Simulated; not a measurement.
# NaF (001) on TaC(001): work function and capacitance, part 2 of 6

How does NaF (001) on TaC(001) act as a gate dielectric or work-function layer?

Plane-wave DFT, PBE, built-in PAW.

So far, work function, upper face (eV): step 2 (the bare metal) 3.69.

## (3) Film on the metal, relaxed, 10 atoms, units 1

System of this step: 1 unit of NaF (001) on TaC(001). The cell holds 10 atoms: 4 Ta, 4 C, 1 Na and 1 F. Cell: a = 3.274 Å, b = 3.274 Å, c = 26.876 Å, α = 90.0°, β = 90.0°, γ = 90.0°. Regions: metal, 8 atoms (4 Ta and 4 C); film, 2 atoms (1 Na and 1 F). Vacuum lies along c.

The structure is relaxed first, because levels and dipoles at a surface follow the positions of the outer atoms.

File input.yaml:

```yaml
crystal:
  lattice:
    - [3.2739044, 0.0, 0.0]
    - [0.0, 3.2739044, 0.0]
    - [0.0, 0.0, 26.8762579271]
  atoms:
    - { symbol: Ta, position: [0.5, 0.5, 0.3348680469] }
    - { symbol: C, position: [0.0, 0.0, 0.3348680469] }
    - { symbol: Ta, position: [0.0, 0.0, 0.4153946086] }
    - { symbol: C, position: [0.5, 0.5, 0.4153946086] }
    - { symbol: Ta, position: [0.5, 0.5, 0.4959211703] }
    - { symbol: C, position: [0.0, 0.0, 0.4959211703] }
    - { symbol: Ta, position: [0.0, 0.0, 0.576447732] }
    - { symbol: C, position: [0.5, 0.5, 0.576447732] }
    - { symbol: Na, position: [0.5, 0.5, 0.6651319531] }
    - { symbol: F, position: [0.0, 0.0, 0.6651319531] }
kpoints:
  mp_grid: { grid: [10, 10, 1] }
hamiltonian:
  xc: pbe
scf:
  occupations: { method: fermi_dirac, width: 0.1 }
  convergence: { dr2_threshold: 1.0e-09 }
efield:
  axis: 3
  dipole_correction: true
  ramp_position: 0.97
  ramp_width: 0.06
relax:
  f_tol: 0.005
  max_steps: 90
  constraints: [{ sites: [0, 1, 2, 3] }]
output:
  write_potential: true
  write_density: true
  volumetric_format: npy
```

Command:

```console
$ dft run input.yaml --threads 4 --pin off --max-ram 12288MiB --backend cpu --events-out ev --progress --plain --runs-dir out
```

Numbers of over 12 decimals in the logs are rounded to 6 here.

The program printed:

```text
[...]
Crystal: 10 atoms, lattice volume = 288.072 Å³
Basis set: ecut = 420 eV, 5681 PW (Γ), exchange–correlation on 48×48×360 points (8 copies of the dense FFT grid, shifted against one another)
Bands: 52, of which v1, the nominal top of the filled ones, is band 42 counted from 1 (41 counted from 0)
Symmetry: 8 space group operations
[...]
k-points: 21 of 100
[...]
SCF iter   1: F=—  HF=-43032.004257 eV  |F-HF|=—  |Δ(HF+E_count)|=         —  Δρ=3.61e-3  dr2=1.19e0  ethr=1.77e-3  p=0.172 e·Å  D=1.08e-1 V/Å  ΔV_dip=-2.91 eV  dr2_dipole=1.04e0  V_vac-E_F(+/−)=0.74/3.65 eV  ⟨swp⟩=9.0  Hψ=5027  notcnv=0
[...]
SCF iter  11: F=-43031.962292 eV  HF=-43031.962292 eV  |F-HF|=4.15e-10  |Δ(HF+E_count)|=  9.17e-10  Δρ=2.34e-7  dr2=5.56e-10  ethr=1.19e-12  p=0.109 e·Å  D=6.86e-2 V/Å  ΔV_dip=-1.84 eV  dr2_dipole=4.74e-10  V_vac-E_F(+/−)=1.54/3.38 eV  ⟨swp⟩=9.6  Hψ=7233  notcnv=0
SCF 1 converged in 11 iterations: F = -43031.962292 eV  dr2 = 5.56e-10
[...]
relax step   1: F+E_penalty+E_count = -43031.96229221 eV  Δ(F+E_penalty+E_count) = +0.000e0 eV  max|allowed force component| = 1.736e0 eV/Å  Δτ_max = 0.0000 Å  (11 SCF iters, accepted)
[...]
SCF iter   1: F=—  HF=-43032.095050 eV  |F-HF|=—  |Δ(HF+E_count)|=         —  Δρ=5.58e-3  dr2=8.33e-1  ethr=8.43e-4  p=0.109 e·Å  D=6.86e-2 V/Å  ΔV_dip=-1.84 eV  dr2_dipole=4.59e-1  V_vac-E_F(+/−)=1.58/3.42 eV  ⟨swp⟩=1.4  Hψ=3729  notcnv=0  defer=3
[...]
eigensolver tolerance schedule calibrated: the retry pair's looser diagonalisation under-reported the residual by θ = 0.15 (0.26/decade); ethr = c·dr2/N_el runs at the constant in force after the calibration composes with the one it found (an armed cap, an earlier calibration), c = 1.4e-2
[...]
SCF iter   2: F=—  HF=-43032.052375 eV  |F-HF|=—  |Δ(HF+E_count)|=   4.27e-2  Δρ=2.95e-3  dr2=3.20e-2  ethr=1.42e-4  p=0.095 e·Å  D=5.96e-2 V/Å  ΔV_dip=-1.60 eV  dr2_dipole=4.44e-4  V_vac-E_F(+/−)=1.75/3.35 eV  ⟨swp⟩=3.4  Hψ=1931  notcnv=0  defer=3
[...]
SCF iter  12: F=-43032.043584 eV  HF=-43032.043584 eV  |F-HF|=3.27e-10  |Δ(HF+E_count)|=  1.60e-10  Δρ=1.35e-7  dr2=6.87e-11  ethr=1.00e-12  p=0.105 e·Å  D=6.61e-2 V/Å  ΔV_dip=-1.78 eV  dr2_dipole=7.92e-12  V_vac-E_F(+/−)=1.58/3.36 eV  ⟨swp⟩=9.3  Hψ=6805  notcnv=0
WARN: efield: at this solve's end the planar-averaged density reaches 1.62e-5 e/Å³ inside the ramp window [0.9328, 0.0672] (bound 1e-5 e/Å³); by the running means of the window's planes the mean density over a ramp is at most 1.58e-5 e/Å³, which is held to the bound (the quickstart, § The vacuum guard, A window that rings); the window's nearer edge stands 7.02 Å from this solve's nearest atom along the axis. Its work [...]
SCF 2 converged in 12 iterations: F = -43032.043584 eV  dr2 = 6.87e-11
[...]
relax step   2: F+E_penalty+E_count = -43032.04358443 eV  Δ(F+E_penalty+E_count) = -8.129e-2 eV  max|allowed force component| = 1.184e0 eV/Å  Δτ_max = 0.1695 Å  (12 SCF iters, accepted)
SCF iter   1: F=—  HF=-43032.123027 eV  |F-HF|=—  |Δ(HF+E_count)|=         —  Δρ=3.13e-3  dr2=1.53e-1  ethr=1.45e-3  p=0.105 e·Å  D=6.61e-2 V/Å  ΔV_dip=-1.78 eV  dr2_dipole=3.00e-2  V_vac-E_F(+/−)=1.54/3.32 eV  ⟨swp⟩=3.9  Hψ=2186  notcnv=0  defer=4
[...]
SCF iter  11: F=-43032.111457 eV  HF=-43032.111457 eV  |F-HF|=2.26e-10  |Δ(HF+E_count)|=  7.28e-12  Δρ=1.90e-7  dr2=3.82e-10  ethr=1.19e-12  p=0.105 e·Å  D=6.58e-2 V/Å  ΔV_dip=-1.77 eV  dr2_dipole=1.41e-10  V_vac-E_F(+/−)=1.58/3.35 eV  ⟨swp⟩=9.3  Hψ=7040  notcnv=0
[...]
SCF 3 converged in 11 iterations: F = -43032.111457 eV  dr2 = 3.82e-10
relax step   3: F+E_penalty+E_count = -43032.11145720 eV  Δ(F+E_penalty+E_count) = -6.787e-2 eV  max|allowed force component| = 3.289e-1 eV/Å  Δτ_max = 0.0551 Å  (11 SCF iters, accepted)
[...]
relax step   4: F+E_penalty+E_count = -43032.11648878 eV  Δ(F+E_penalty+E_count) = -5.032e-3 eV  max|allowed force component| = 1.686e-1 eV/Å  Δτ_max = 0.0218 Å  (10 SCF iters, accepted)
[...]
relax step   5: F+E_penalty+E_count = -43032.11860176 eV  Δ(F+E_penalty+E_count) = -2.113e-3 eV  max|allowed force component| = 4.221e-2 eV/Å  Δτ_max = 0.0189 Å  (9 SCF iters, accepted)
[...]
relax step   6: F+E_penalty+E_count = -43032.11911814 eV  Δ(F+E_penalty+E_count) = -5.164e-4 eV  max|allowed force component| = 1.996e-2 eV/Å  Δτ_max = 0.0191 Å  (8 SCF iters, accepted)
SCF iter   1: F=—  HF=-43032.119509 eV  |F-HF|=—  |Δ(HF+E_count)|=         —  Δρ=2.32e-4  dr2=5.85e-4  ethr=9.39e-6  p=0.113 e·Å  D=7.07e-2 V/Å  ΔV_dip=-1.90 eV  dr2_dipole=2.80e-4  V_vac-E_F(+/−)=1.43/3.33 eV  ⟨swp⟩=2.0  Hψ=1807  notcnv=0  defer=3
[...]
SCF iter   7: F=-43032.119237 eV  HF=-43032.119237 eV  |F-HF|=1.11e-9  |Δ(HF+E_count)|=   8.52e-9  Δρ=4.33e-7  dr2=7.38e-10  ethr=1.19e-12  p=0.114 e·Å  D=7.13e-2 V/Å  ΔV_dip=-1.92 eV  dr2_dipole=2.34e-10  V_vac-E_F(+/−)=1.41/3.33 eV  ⟨swp⟩=8.2  Hψ=8081  notcnv=0
SCF 7 converged in 7 iterations: F = -43032.119237 eV  dr2 = 7.38e-10
relax step   7: F+E_penalty+E_count = -43032.11923721 eV  Δ(F+E_penalty+E_count) = -1.191e-4 eV  max|allowed force component| = 2.345e-3 eV/Å  Δτ_max = 0.0077 Å  (7 SCF iters, accepted)
NSCF: frozen V_eff on 21 k-points
[...]
SCF converged after 7 iterations
Free energy (F): -43032.119237 eV
[...]
Internal energy: -43031.994003 eV  (E = F + TS)
E sigma→0 (E₀):  -43032.056620 eV
Entropy (-TS):   -0.125234 eV (-12.523 meV/atom)
Fermi energy:    5.302082 eV
Dipole field:    D = 0.071312 V/Å  (p = 0.113528 e·Å, saw-weighted, corrected)
Work function:   Φ+ = 1.4106 eV   Φ− = 3.3274 eV
[...]
--- Forces (eV/Å), atoms counted from 1 ---
  atom   1  Ta     0.00000000     0.00000000     2.41477304
  atom   2  C     -0.00000000     0.00000000    -1.75103418
  atom   3  Ta     0.00000000     0.00000000     1.04587669
  atom   4  C     -0.00000000     0.00000000    -1.71656855
  atom   5  Ta     0.00000000     0.00000000     0.00167702
  atom   6  C      0.00000000     0.00000000     0.00234468
  atom   7  Ta     0.00000000     0.00000000     0.00224564
  atom   8  C     -0.00000000     0.00000000     0.00022237
  atom   9  Na     0.00000000     0.00000000     0.00177567
  atom  10  F     -0.00000000     0.00000000    -0.00135234
  max |Σ_I F_I| component: 4.00e-5 eV/Å
--- Band table (eV; the first three rows and the last of 21) ---
  k-point 0: bands = [... 38 lower, 3.2140, 3.3922, 3.3922, 4.1150, 4.5061, 4.5061, 5.3497, 5.3912, ... 6 higher]
  k-point 1: bands = [... 38 lower, 3.0798, 3.3746, 3.6332, 3.7429, 4.0482, 4.8424, 4.9905, 5.2418, ... 6 higher]
  k-point 2: bands = [... 38 lower, 2.3222, 2.5292, 4.0580, 4.4463, 4.7887, 4.9836, 5.3573, 5.4812, ... 6 higher]
  k-point 20: bands = [... 38 lower, 3.2313, 3.2313, 3.4392, 3.5940, 5.4768, 5.4768, 7.4521, 7.6298, ... 6 higher]
--- Relaxed structure (7 steps of the walk, 7 accepted, 0 SCFs on fresh bases) ---
  F+E_penalty+E_count = -43032.11923721 eV   max|allowed force component| = 2.345e-3 eV/Å
  atoms:
    - { symbol: Ta, position: [0.5, 0.5, 0.334868] }
    - { symbol: C, position: [0.0, 0.0, 0.334868] }
    - { symbol: Ta, position: [0.0, 0.0, 0.415395] }
    - { symbol: C, position: [0.5, 0.5, 0.415395] }
    - { symbol: Ta, position: [0.5, 0.5, 0.496175] }
    - { symbol: C, position: [0, 0.0, 0.498351] }
    - { symbol: Ta, position: [0, 0.0, 0.575561] }
    - { symbol: C, position: [0.5, 0.5, 0.580148] }
    - { symbol: Na, position: [0.5, 0.5, 0.672505] }
    - { symbol: F, position: [0, 0.0, 0.670028] }
```

Elapsed: 59 s, on 4 threads of Arm Neoverse V1, shared host; peak memory 0.74 GiB; 3.8 min of CPU time.

The steps of the relaxation:

```tsv
step	energy less that of the first step (eV)	largest force component (eV/Å)
1	0.0000	1.7363
2	-0.0813	1.1841
3	-0.1492	0.3289
4	-0.1542	0.1686
5	-0.1563	0.0422
6	-0.1568	0.0200
7	-0.1569	0.0023
```

The run keeps the 8 symmetry operations that it works with, so distortions that break them were not tested.

The atoms that moved most (Å):

```tsv
atom	dx	dy	dz	length
Na9	0.000	0.000	0.198	0.198
F10	0.000	0.000	0.132	0.132
C8	0.000	0.000	0.099	0.099
C6	0.000	0.000	0.065	0.065
Ta7	0.000	0.000	-0.024	0.024
Ta5	0.000	0.000	0.007	0.007
```

This step gave:

* energy at zero smearing: -43032.0566 eV
* work function, upper face: 1.411 eV
* work function, lower face: 3.327 eV
* dipole along the normal: 0.1135 e·Å
* step between the vacuum levels: -1.917 eV

Running mean over 2.164 and then 2.315 Å of the planar mean; the ramp of the sawtooth is left out. Table of electron's electrostatic potential energy less the Fermi level by z:

z (Å), electron's electrostatic potential energy less the Fermi level (eV) and a bar from the least value:
```
      3.5        3.3 ##############################
      4.0        3.3 ##############################
      4.5        3.3 ##############################
      5.0        3.3 ##############################
      5.5        3.2 ##############################
      6.0        3.1 #############################
      6.5        2.4 ############################
      7.0        0.8 #########################
      7.5       -1.9 ####################
      8.0       -4.9 ##############
      8.5       -7.8 ########
      9.0      -10.1 ####
      9.5      -11.3 #
     10.0      -11.7 
     10.5      -11.8 
     11.0      -11.8 
     11.5      -11.8 
     12.0      -11.8 
     12.5      -11.9 
     13.0      -11.9 
     13.5      -11.9 
     14.0      -11.9 
     14.5      -11.8 
     15.0      -11.5 #
     15.5      -10.4 ###
     16.0       -8.9 ######
     16.5       -7.3 #########
     17.0       -5.8 ############
     17.5       -4.8 ##############
     18.0       -4.1 ###############
     18.5       -3.3 #################
     19.0       -2.1 ###################
     19.5       -0.8 ######################
     20.0        0.3 ########################
     20.5        1.1 ##########################
     21.0        1.3 ##########################
     21.5        1.3 ##########################
     22.0        1.4 ##########################
     22.5        1.4 ##########################
     23.0        1.4 ##########################
     23.5        1.4 ##########################
```

The relaxation took 7 steps and lowered the energy by 0.16 eV; the largest force on the free atoms ends at 0.0023 eV/Å.

The work function is now 1.41 eV, -2.28 eV from the bare metal.

## (4) Single point, 10 atoms, units 1, field 0.1 V/Å

A sawtooth potential applies the field, turning back in the middle of the vacuum. With the dipole correction the typed value is the field outside the slab. The induced dipole is small, so the SCF threshold is tight.

File input.yaml:

```yaml
crystal:
  lattice:
    - [3.2739044, 0.0, 0.0]
    - [0.0, 3.2739044, 0.0]
    - [0.0, 0.0, 26.8762579271]
  atoms:
    - { symbol: Ta, position: [0.5, 0.5, 0.3348680469] }
    - { symbol: C, position: [0.0, 0.0, 0.3348680469] }
    - { symbol: Ta, position: [0.0, 0.0, 0.4153946086] }
    - { symbol: C, position: [0.5, 0.5, 0.4153946086] }
    - { symbol: Ta, position: [0.5, 0.5, 0.4961748983] }
    - { symbol: C, position: [0.0, 0.0, 0.4983514055] }
    - { symbol: Ta, position: [0.0, 0.0, 0.5755614873] }
    - { symbol: C, position: [0.5, 0.5, 0.5801479444] }
    - { symbol: Na, position: [0.5, 0.5, 0.6725052233] }
    - { symbol: F, position: [0.0, 0.0, 0.6700284988] }
kpoints:
  mp_grid: { grid: [10, 10, 1] }
hamiltonian:
  xc: pbe
scf:
  occupations: { method: fermi_dirac, width: 0.1 }
  convergence: { dr2_threshold: 1.0e-10 }
efield:
  axis: 3
  dipole_correction: true
  ramp_position: 0.97
  ramp_width: 0.06
  amplitude: 0.1
output:
  write_potential: true
  write_density: true
  volumetric_format: npy
```

The program printed:

```text
[...]
Crystal: 10 atoms, lattice volume = 288.072 Å³
Basis set: ecut = 420 eV, 5681 PW (Γ)
Bands: 52, of which v1, the nominal top of the filled ones, is band 42 counted from 1 (41 counted from 0)
Symmetry: 8 space group operations
[...]
k-points: 21 of 100
[...]
SCF iter   1: F=—  HF=-43042.531780 eV  |F-HF|=—  |Δ(HF+E_count)|=         —  Δρ=9.49e-2  dr2=4.51e1  ethr=3.10e-3  p=0.073 e·Å  D=4.57e-2 V/Å  ΔV_dip=-1.23 eV  dr2_dipole=9.69e-1  V_vac-E_F(+/−)=7.43/6.20 eV  ⟨swp⟩=10.0  Hψ=5195  notcnv=0  defer=1
[...]
SCF iter  16: F=-43032.134811 eV  HF=-43032.134811 eV  |F-HF|=1.60e-10  |Δ(HF+E_count)|=  1.60e-10  Δρ=7.63e-8  dr2=3.75e-11  ethr=1.00e-12  p=0.193 e·Å  D=1.21e-1 V/Å  ΔV_dip=-3.26 eV  dr2_dipole=6.53e-12  V_vac-E_F(+/−)=1.90/2.70 eV  ⟨swp⟩=13.2  Hψ=4521  notcnv=0
SCF 1 converged in 16 iterations: F = -43032.134811 eV  dr2 = 3.75e-11
[...]
SCF converged after 16 iterations
Free energy (F): -43032.134811 eV
[...]
Internal energy: -43032.009924 eV  (E = F + TS)
E sigma→0 (E₀):  -43032.072368 eV
Entropy (-TS):   -0.124887 eV (-12.489 meV/atom)
Fermi energy:    5.318840 eV
Dipole field:    D = 0.121179 V/Å  (p = 0.192915 e·Å, saw-weighted, corrected)
Work function:   not extracted (applied field tilts the vacuum); planar V_es + V_field profile in the machine report
[...]
--- Band table (eV; the first three rows and the last of 21) ---
  k-point 0: bands = [... 38 lower, 3.2310, 3.4090, 3.4090, 4.1321, 4.5222, 4.5222, 5.3943, 5.4075, ... 6 higher]
  k-point 1: bands = [... 38 lower, 3.0964, 3.3905, 3.6496, 3.7594, 4.0647, 4.8582, 5.0073, 5.2648, ... 6 higher]
  k-point 2: bands = [... 38 lower, 2.3388, 2.5457, 4.0747, 4.4631, 4.8026, 5.0006, 5.3723, 5.5010, ... 6 higher]
  k-point 20: bands = [... 38 lower, 3.2466, 3.2466, 3.4554, 3.6084, 5.4931, 5.4931, 7.4654, 7.6462, ... 6 higher]
```

Wall time 19 s (4 threads); peak memory 0.79 GiB.

Reading the cycles: dr2 is the Hartree energy of the density residual (eV), the measure of convergence; HF is the Harris–Foulkes estimate of the energy, which meets the free energy F at convergence.

This step gave:

| Property | Result |
| --- | --- |
| energy at zero smearing | -43032.0724 eV |
| dipole along the normal | 0.1929 e·Å |

The dipole is 0.193 e·Å.

## (5) Atoms held, 10 atoms, units 1, field -0.1 V/Å

Changes to input.yaml since step 4:

```diff
@@ -28,3 +28,3 @@
   ramp_width: 0.06
-  amplitude: 0.1
+  amplitude: -0.1
 output:
```

The program printed:

```text
[...]
Crystal: 10 atoms, lattice volume = 288.072 Å³
Basis set: ecut = 420 eV, 5681 PW (Γ)
Bands: 52, of which v1, the nominal top of the filled ones, is band 42 counted from 1 (41 counted from 0)
Symmetry: 8 space group operations
[...]
k-points: 21 of 100
[...]
SCF iter   1: F=—  HF=-43042.537972 eV  |F-HF|=—  |Δ(HF+E_count)|=         —  Δρ=9.49e-2  dr2=4.51e1  ethr=3.10e-3  p=-0.073 e·Å  D=-4.57e-2 V/Å  ΔV_dip=1.23 eV  dr2_dipole=8.49e-1  V_vac-E_F(+/−)=6.21/7.46 eV  ⟨swp⟩=10.0  Hψ=5219  notcnv=0  defer=1
[...]
SCF iter  22: F=-43032.112491 eV  HF=-43032.112491 eV  |F-HF|=8.00e-11  |Δ(HF+E_count)|=  1.89e-10  Δρ=1.11e-7  dr2=8.26e-11  ethr=1.00e-12  p=0.025 e·Å  D=1.60e-2 V/Å  ΔV_dip=-0.43 eV  dr2_dipole=2.23e-12  V_vac-E_F(+/−)=1.01/3.91 eV  ⟨swp⟩=11.3  Hψ=5218  notcnv=0
[...]
SCF 1 converged in 22 iterations: F = -43032.112491 eV  dr2 = 8.26e-11
[...]
SCF converged after 22 iterations
Free energy (F): -43032.112491 eV
[...]
Internal energy: -43031.986768 eV  (E = F + TS)
E sigma→0 (E₀):  -43032.049629 eV
Entropy (-TS):   -0.125723 eV (-12.572 meV/atom)
Fermi energy:    5.247170 eV
Dipole field:    D = 0.015966 V/Å  (p = 0.025418 e·Å, saw-weighted, corrected)
Work function:   not extracted (applied field tilts the vacuum); planar V_es + V_field profile in the machine report
[...]
Vacuum region:   at the solve's end the planar-averaged density reaches 2.58e-5 e/Å³ inside the ramp window [0.9328, 0.0672] (bound 1e-5 e/Å³); by the running means of the window's planes the mean density over a ramp is at most 2.54e-5 e/Å³, which is held to the bound (the quickstart, § The vacuum guard, A window that rings)
[...]
--- Band table (eV; the first three rows and the last of 21) ---
  k-point 0: bands = [... 38 lower, 3.1588, 3.3373, 3.3373, 4.0597, 4.4524, 4.4524, 5.2618, 5.3370, ... 6 higher]
  k-point 1: bands = [... 38 lower, 3.0250, 3.3208, 3.5790, 3.6884, 3.9939, 4.7887, 4.9356, 5.1821, ... 6 higher]
  k-point 2: bands = [... 38 lower, 2.2675, 2.4749, 4.0032, 4.3914, 4.7375, 4.9285, 5.3045, 5.4256, ... 6 higher]
  k-point 20: bands = [... 38 lower, 3.1783, 3.1783, 3.3864, 3.5418, 5.4226, 5.4226, 7.4010, 7.5757, ... 6 higher]
```

Wall time 23 s (4 threads); peak memory 0.79 GiB.

Numbers from this step:

```
energy at zero smearing : -43032.0496 eV
dipole along the normal : 0.02542 e·Å
```

The dipole is 0.0254 e·Å.

(Part 2 of 6 ends here.)

[Logs are printed without paths, hosts, clocks, repeated set-up lines and the standing remarks that a program may print on its own settings, such as how far it seeks lower states.]

[Hosts, paths, dates, database ids (printed as entryN), source tags and the programs' standing remarks are cut or masked in the printed files.]

[Maps of the electrostatic potential energy from the program leave out the sawtooth potential of an applied field or a dipole correction, so their vacuum need not be flat; planar profiles and work functions include it.]
